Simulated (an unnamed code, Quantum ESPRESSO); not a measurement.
# puckered PAs, 1 layer: capacitance across a vacuum gap, part 3 of 5

How does the Fermi level of puckered PAs, 1 layer move as charge is added against a counter-electrode?

Quantum ESPRESSO 7.5; plane-wave DFT, LDA, GBRV ultrasoft pseudopotentials; geometry by the unnamed code with PAW datasets.

So far. Step 3 (Ground state: charge -0.0492 e): Gauss's law asks for a slope of 180.95 q/A = -0.542 eV/Å in the gap; the run gives -0.539. Step 4 (Ground state: charge -0.0246 e): The electrode's potential over the Fermi level goes from 2.208 to 3.223 eV, the far face's from 4.221 to 4.242 eV.

## (5) Self-consistent run

q2.in reads:

```
&control
  prefix = 'q2'
  outdir = './out'
  pseudo_dir = './pseudo'
  calculation = 'scf'
  tprnfor = .true.
/
&system
  ibrav = 0
  nat = 4
  ntyp = 2
  ecutwfc = 40
  ecutrho = 200
  occupations = 'smearing'
  smearing = 'fd'
  degauss = 0.004
  assume_isolated = 'esm'
  esm_bc = 'bc3'
  tot_charge = 0.0
/
&electrons
  conv_thr = 1e-08
  mixing_beta = 0.4
  electron_maxstep = 120
  mixing_mode = 'local-TF'
  startingpot = 'file'
/
ATOMIC_SPECIES
  P   30.9738  p_lda_v1.5.uspp.F.UPF
  As  74.9216  as_lda_v1.uspp.F.UPF
CELL_PARAMETERS angstrom
  4.69217240104725 -0.00000000000000 -0.00000000000000
  -0.00000000000000 3.50033504501964 -0.00000000000000
  -0.00000000000000 -0.00000000000000 18.36000000000000
ATOMIC_POSITIONS crystal
  P   0.079324063225 0.000000000000 0.104063887042
  As  0.420675035191 0.500000000000 0.099468471117
  As  0.920675792308 0.000000000000 0.227328914504
  P   0.579325109275 0.500000000000 0.222733432541
K_POINTS automatic
  16 20 1 0 0 0
```

Started as:

```
$ cp -r out/q1.save out/q2.save
$ OMP_NUM_THREADS=1 mpirun -n 4 pw.x -nk 4 -in q2.in > q2.out
```

What it wrote:

```text
[banner, memory and clock lines left out]
Program PWSCF v.7.5 starts
[...]
Message from routine setup:
[...]
number of electrons       =        20.00
     number of Kohn-Sham states=           14
     kinetic-energy cutoff     =      40.0000  Ry
     charge density cutoff     =     200.0000  Ry
[...]
number of k points=    99  Fermi-Dirac smearing, width (Ry)=  0.0040
[...]
Dense  grid:    97015 G-vectors     FFT dimensions: (  40,  30, 160)
[...]
The initial density is read from file :
[...]
negative rho (up, down):  3.669E-04 0.000E+00
     Starting wfcs are   16 randomized atomic wfcs
[...]
negative rho (up, down):  3.243E-04 0.000E+00
[...]
estimated scf accuracy    <       0.01350580 Ry
[...]
negative rho (up, down):  8.334E-04 0.000E+00
[...]
estimated scf accuracy    <       0.00838547 Ry
[...]
negative rho (up, down):  5.935E-04 0.000E+00
[...]
estimated scf accuracy    <       0.00042634 Ry
[...]
negative rho (up, down):  3.544E-04 0.000E+00
[...]
estimated scf accuracy    <       0.00244935 Ry
[...]
negative rho (up, down):  1.105E-04 0.000E+00
[...]
estimated scf accuracy    <       0.00050365 Ry
[...]
negative rho (up, down):  7.176E-05 0.000E+00
[...]
estimated scf accuracy    <       0.00002876 Ry
[...]
negative rho (up, down):  9.201E-05 0.000E+00
[...]
estimated scf accuracy    <       0.00003366 Ry
[...]
negative rho (up, down):  1.695E-04 0.000E+00
[...]
estimated scf accuracy    <       0.00001045 Ry
[...]
negative rho (up, down):  1.659E-04 0.000E+00
[...]
estimated scf accuracy    <       0.00019872 Ry
[...]
negative rho (up, down):  2.324E-04 0.000E+00
[...]
estimated scf accuracy    <       0.00003716 Ry
[...]
negative rho (up, down):  3.027E-04 0.000E+00
[...]
estimated scf accuracy    <       0.00000262 Ry
[...]
negative rho (up, down):  3.150E-04 0.000E+00
[...]
estimated scf accuracy    <       0.00000847 Ry
[...]
negative rho (up, down):  3.307E-04 0.000E+00
[...]
estimated scf accuracy    <       0.00001509 Ry
[...]
negative rho (up, down):  3.643E-04 0.000E+00
[...]
estimated scf accuracy    <       0.00000559 Ry
[...]
negative rho (up, down):  3.786E-04 0.000E+00
[...]
estimated scf accuracy    <       0.00000052 Ry
[...]
negative rho (up, down):  3.775E-04 0.000E+00
[...]
estimated scf accuracy    <       0.00000017 Ry
[...]
negative rho (up, down):  3.775E-04 0.000E+00
[...]
estimated scf accuracy    <       0.00000004 Ry
[...]
negative rho (up, down):  3.859E-04 0.000E+00
[...]
the Fermi energy is    -4.6464 ev
!    total energy              =    -110.67445228 Ry
     estimated scf accuracy    <          3.3E-09 Ry
     smearing contrib. (-TS)   =      -0.00000083 Ry
     internal energy E=F+TS    =    -110.67445146 Ry
[...]
one-electron contribution =   -1755.09719632 Ry
     hartree contribution      =     879.08749288 Ry
     xc contribution           =     -73.82679037 Ry
     ewald contribution        =     839.16204236 Ry
     convergence has been achieved in  18 iterations
     negative rho (up, down):  3.859E-04 0.000E+00
[...]
Total force =     0.018922     Total SCF correction =     0.000086
[...]
```

This step gave:

| Property | Result |
| --- | --- |
| Fermi energy | -4.646 eV |
| vacuum line at the lower end of the cell, over the Fermi level | 4.648 eV |
| slope of the potential above | 5.00e-4 eV/Å |
| vacuum line at the upper end of the cell, over the Fermi level | 4.647 eV |

The run needed 18 iterations to bring the estimated error under 1e-08 Ry.

The electrode's potential over the Fermi level goes from 3.223 to 4.647 eV, the far face's from 4.242 to 4.648 eV. The neutral sheet has a gap, in which the smearing places the Fermi level.

## (6) SCF with pw.x: charge 0.0246 e

q3.in is the input of step 5 with these lines changed:

```diff
@@ -1,3 +1,3 @@
 &control
-  prefix = 'q2'
+  prefix = 'q3'
   outdir = './out'
@@ -18,3 +18,3 @@
   esm_bc = 'bc3'
-  tot_charge = 0.0
+  tot_charge = 0.0246
 /
```

Started as:

```
$ cp -r out/q2.save out/q3.save
$ OMP_NUM_THREADS=1 mpirun -n 4 pw.x -nk 4 -in q3.in > q3.out
```

What it wrote:

```text
[banner, memory and clock lines left out]
Program PWSCF v.7.5 starts
[...]
Message from routine setup:
[...]
number of electrons       =        19.98
     number of Kohn-Sham states=           14
     kinetic-energy cutoff     =      40.0000  Ry
     charge density cutoff     =     200.0000  Ry
[...]
number of k points=    99  Fermi-Dirac smearing, width (Ry)=  0.0040
[...]
Dense  grid:    97015 G-vectors     FFT dimensions: (  40,  30, 160)
[...]
The initial density is read from file :
[...]
negative rho (up, down):  3.854E-04 0.000E+00
     Starting wfcs are   16 randomized atomic wfcs
[...]
negative rho (up, down):  3.563E-04 0.000E+00
[...]
estimated scf accuracy    <       0.01337579 Ry
[...]
negative rho (up, down):  8.933E-04 0.000E+00
[...]
estimated scf accuracy    <       0.00815706 Ry
[...]
negative rho (up, down):  6.722E-04 0.000E+00
[...]
estimated scf accuracy    <       0.00039068 Ry
[...]
negative rho (up, down):  4.068E-04 0.000E+00
[...]
estimated scf accuracy    <       0.00230329 Ry
[...]
negative rho (up, down):  1.268E-04 0.000E+00
[...]
estimated scf accuracy    <       0.00049877 Ry
[...]
negative rho (up, down):  8.814E-05 0.000E+00
[...]
estimated scf accuracy    <       0.00003258 Ry
[...]
negative rho (up, down):  1.097E-04 0.000E+00
[...]
estimated scf accuracy    <       0.00003319 Ry
[...]
negative rho (up, down):  2.086E-04 0.000E+00
[...]
estimated scf accuracy    <       0.00001128 Ry
[...]
negative rho (up, down):  1.944E-04 0.000E+00
[...]
estimated scf accuracy    <       0.00016759 Ry
[...]
negative rho (up, down):  2.610E-04 0.000E+00
[...]
estimated scf accuracy    <       0.00003119 Ry
[...]
negative rho (up, down):  3.242E-04 0.000E+00
[...]
estimated scf accuracy    <       0.00001727 Ry
[...]
negative rho (up, down):  3.282E-04 0.000E+00
[...]
estimated scf accuracy    <       0.00000095 Ry
[...]
negative rho (up, down):  3.234E-04 0.000E+00
[...]
estimated scf accuracy    <       0.00001183 Ry
[...]
negative rho (up, down):  3.307E-04 0.000E+00
[...]
estimated scf accuracy    <       0.00001150 Ry
[...]
negative rho (up, down):  3.824E-04 0.000E+00
[...]
estimated scf accuracy    <       0.00000617 Ry
[...]
negative rho (up, down):  3.846E-04 0.000E+00
[...]
estimated scf accuracy    <       0.00000159 Ry
[...]
negative rho (up, down):  3.829E-04 0.000E+00
[...]
estimated scf accuracy    <       0.00000163 Ry
[...]
negative rho (up, down):  3.924E-04 0.000E+00
[...]
estimated scf accuracy    <       0.00000043 Ry
[...]
negative rho (up, down):  3.903E-04 0.000E+00
[...]
estimated scf accuracy    <       0.00000009 Ry
[...]
negative rho (up, down):  3.938E-04 0.000E+00
[...]
the Fermi energy is    -6.1178 ev
!    total energy              =    -110.66442261 Ry
     estimated scf accuracy    <          2.6E-09 Ry
     smearing contrib. (-TS)   =      -0.00021870 Ry
     internal energy E=F+TS    =    -110.66420391 Ry
[...]
one-electron contribution =   -1753.59847952 Ry
     hartree contribution      =     877.58435475 Ry
     xc contribution           =     -73.81212150 Ry
     ewald contribution        =     839.16204236 Ry
     convergence has been achieved in  20 iterations
     negative rho (up, down):  3.938E-04 0.000E+00
[...]
Total force =     0.018631     Total SCF correction =     0.000138
[...]
```

Read from the output:

| Quantity | Value |
| --- | --- |
| Fermi energy | -6.118 eV |
| vacuum line at the lower end of the cell, over the Fermi level | 5.090 eV |
| slope of the potential above | 0.2704 eV/Å |
| vacuum line at the upper end of the cell, over the Fermi level | 6.117 eV |

The electrode's potential over the Fermi level goes from 4.647 to 6.117 eV, the far face's from 4.648 to 5.090 eV. The neutral sheet has a gap, in which the smearing places the Fermi level.

## (7) Self-consistent run: charge 0.0492 e

q4.in is the input of step 6 with these lines changed:

```diff
@@ -1,3 +1,3 @@
 &control
-  prefix = 'q3'
+  prefix = 'q4'
   outdir = './out'
@@ -18,3 +18,3 @@
   esm_bc = 'bc3'
-  tot_charge = 0.0246
+  tot_charge = 0.0492
 /
```

Started as:

```
$ cp -r out/q3.save out/q4.save
$ OMP_NUM_THREADS=1 mpirun -n 4 pw.x -nk 4 -in q4.in > q4.out
```

What it wrote:

```text
[banner, memory and clock lines left out]
Program PWSCF v.7.5 starts
[...]
Message from routine setup:
[...]
number of electrons       =        19.95
     number of Kohn-Sham states=           14
     kinetic-energy cutoff     =      40.0000  Ry
     charge density cutoff     =     200.0000  Ry
[...]
number of k points=    99  Fermi-Dirac smearing, width (Ry)=  0.0040
[...]
Dense  grid:    97015 G-vectors     FFT dimensions: (  40,  30, 160)
[...]
The initial density is read from file :
[...]
negative rho (up, down):  3.933E-04 0.000E+00
     Starting wfcs are   16 randomized atomic wfcs
[...]
negative rho (up, down):  3.657E-04 0.000E+00
[...]
estimated scf accuracy    <       0.01321850 Ry
[...]
negative rho (up, down):  1.002E-03 0.000E+00
[...]
estimated scf accuracy    <       0.00816115 Ry
[...]
negative rho (up, down):  7.576E-04 0.000E+00
[...]
estimated scf accuracy    <       0.00039033 Ry
[...]
negative rho (up, down):  4.671E-04 0.000E+00
[...]
estimated scf accuracy    <       0.00230600 Ry
[...]
negative rho (up, down):  1.584E-04 0.000E+00
[...]
estimated scf accuracy    <       0.00047256 Ry
[...]
negative rho (up, down):  1.144E-04 0.000E+00
[...]
estimated scf accuracy    <       0.00002357 Ry
[...]
negative rho (up, down):  1.274E-04 0.000E+00
[...]
estimated scf accuracy    <       0.00003218 Ry
[...]
negative rho (up, down):  2.025E-04 0.000E+00
[...]
estimated scf accuracy    <       0.00001400 Ry
[...]
negative rho (up, down):  2.018E-04 0.000E+00
[...]
estimated scf accuracy    <       0.00019870 Ry
[...]
negative rho (up, down):  2.492E-04 0.000E+00
[...]
estimated scf accuracy    <       0.00002938 Ry
[...]
negative rho (up, down):  3.321E-04 0.000E+00
[...]
estimated scf accuracy    <       0.00002912 Ry
[...]
negative rho (up, down):  3.175E-04 0.000E+00
[...]
estimated scf accuracy    <       0.00000378 Ry
[...]
negative rho (up, down):  3.249E-04 0.000E+00
[...]
estimated scf accuracy    <       0.00000379 Ry
[...]
negative rho (up, down):  3.431E-04 0.000E+00
[...]
estimated scf accuracy    <       0.00000179 Ry
[...]
negative rho (up, down):  3.591E-04 0.000E+00
[...]
estimated scf accuracy    <       0.00001963 Ry
[...]
negative rho (up, down):  3.606E-04 0.000E+00
[...]
estimated scf accuracy    <       0.00001674 Ry
[...]
negative rho (up, down):  3.600E-04 0.000E+00
[...]
estimated scf accuracy    <       0.00001739 Ry
[...]
negative rho (up, down):  3.590E-04 0.000E+00
[...]
estimated scf accuracy    <       0.00001664 Ry
[...]
negative rho (up, down):  3.624E-04 0.000E+00
[...]
estimated scf accuracy    <       0.00001141 Ry
[...]
negative rho (up, down):  3.536E-04 0.000E+00
[...]
estimated scf accuracy    <       0.00000988 Ry
[...]
negative rho (up, down):  3.528E-04 0.000E+00
[...]
estimated scf accuracy    <       0.00000018 Ry
[...]
negative rho (up, down):  3.520E-04 0.000E+00
[...]
estimated scf accuracy    <       0.00000015 Ry
[...]
negative rho (up, down):  3.724E-04 0.000E+00
[...]
estimated scf accuracy    <       0.00000054 Ry
[...]
negative rho (up, down):  4.056E-04 0.000E+00
[...]
estimated scf accuracy    <       0.00000050 Ry
[...]
negative rho (up, down):  4.082E-04 0.000E+00
[...]
estimated scf accuracy    <       0.00000030 Ry
[...]
negative rho (up, down):  3.930E-04 0.000E+00
[...]
estimated scf accuracy    <       0.00000103 Ry
[...]
negative rho (up, down):  3.912E-04 0.000E+00
[...]
estimated scf accuracy    <       0.00000042 Ry
[...]
negative rho (up, down):  3.901E-04 0.000E+00
[...]
estimated scf accuracy    <       0.00000031 Ry
[...]
negative rho (up, down):  3.904E-04 0.000E+00
[...]
estimated scf accuracy    <       0.00000030 Ry
[...]
negative rho (up, down):  3.970E-04 0.000E+00
[...]
estimated scf accuracy    <       0.00000018 Ry
[...]
negative rho (up, down):  3.936E-04 0.000E+00
[...]
estimated scf accuracy    <       0.00000021 Ry
[...]
negative rho (up, down):  3.926E-04 0.000E+00
[...]
estimated scf accuracy    <       0.00000009 Ry
[...]
negative rho (up, down):  3.956E-04 0.000E+00
[...]
estimated scf accuracy    <       0.00000008 Ry
[...]
negative rho (up, down):  3.972E-04 0.000E+00
[...]
estimated scf accuracy    <       0.00000027 Ry
[...]
negative rho (up, down):  3.991E-04 0.000E+00
[...]
estimated scf accuracy    <       0.00000010 Ry
[...]
negative rho (up, down):  4.009E-04 0.000E+00
[...]
the Fermi energy is    -7.2095 ev
!    total energy              =    -110.65235962 Ry
     estimated scf accuracy    <          1.4E-09 Ry
     smearing contrib. (-TS)   =      -0.00034855 Ry
     internal energy E=F+TS    =    -110.65201106 Ry
[...]
one-electron contribution =   -1752.08342226 Ry
     hartree contribution      =     876.06659948 Ry
     xc contribution           =     -73.79723064 Ry
     ewald contribution        =     839.16204236 Ry
     convergence has been achieved in  36 iterations
     negative rho (up, down):  4.009E-04 0.000E+00
[...]
Total force =     0.018114     Total SCF correction =     0.000072
[...]
```

Read from the output:

| Property | Result |
| --- | --- |
| Fermi energy | -7.210 eV |
| vacuum line at the lower end of the cell, over the Fermi level | 5.141 eV |
| slope of the potential above | 0.5404 eV/Å |
| vacuum line at the upper end of the cell, over the Fermi level | 7.208 eV |

The electrode's potential over the Fermi level goes from 6.117 to 7.208 eV, the far face's from 5.090 to 5.141 eV.

[end of part 3 of 5]

[Logs are printed without paths, hosts, clocks, repeated set-up lines and the standing remarks that a program may print on its own settings, such as how far it seeks lower states.]

[Hosts, paths, dates, database ids (printed as entryN), source tags and the programs' standing remarks are cut or masked in the printed files.]

[Maps of the electrostatic potential energy from the unnamed code leave out the sawtooth potential of an applied field or a dipole correction, so their vacuum need not be flat; planar profiles and work functions include it.]
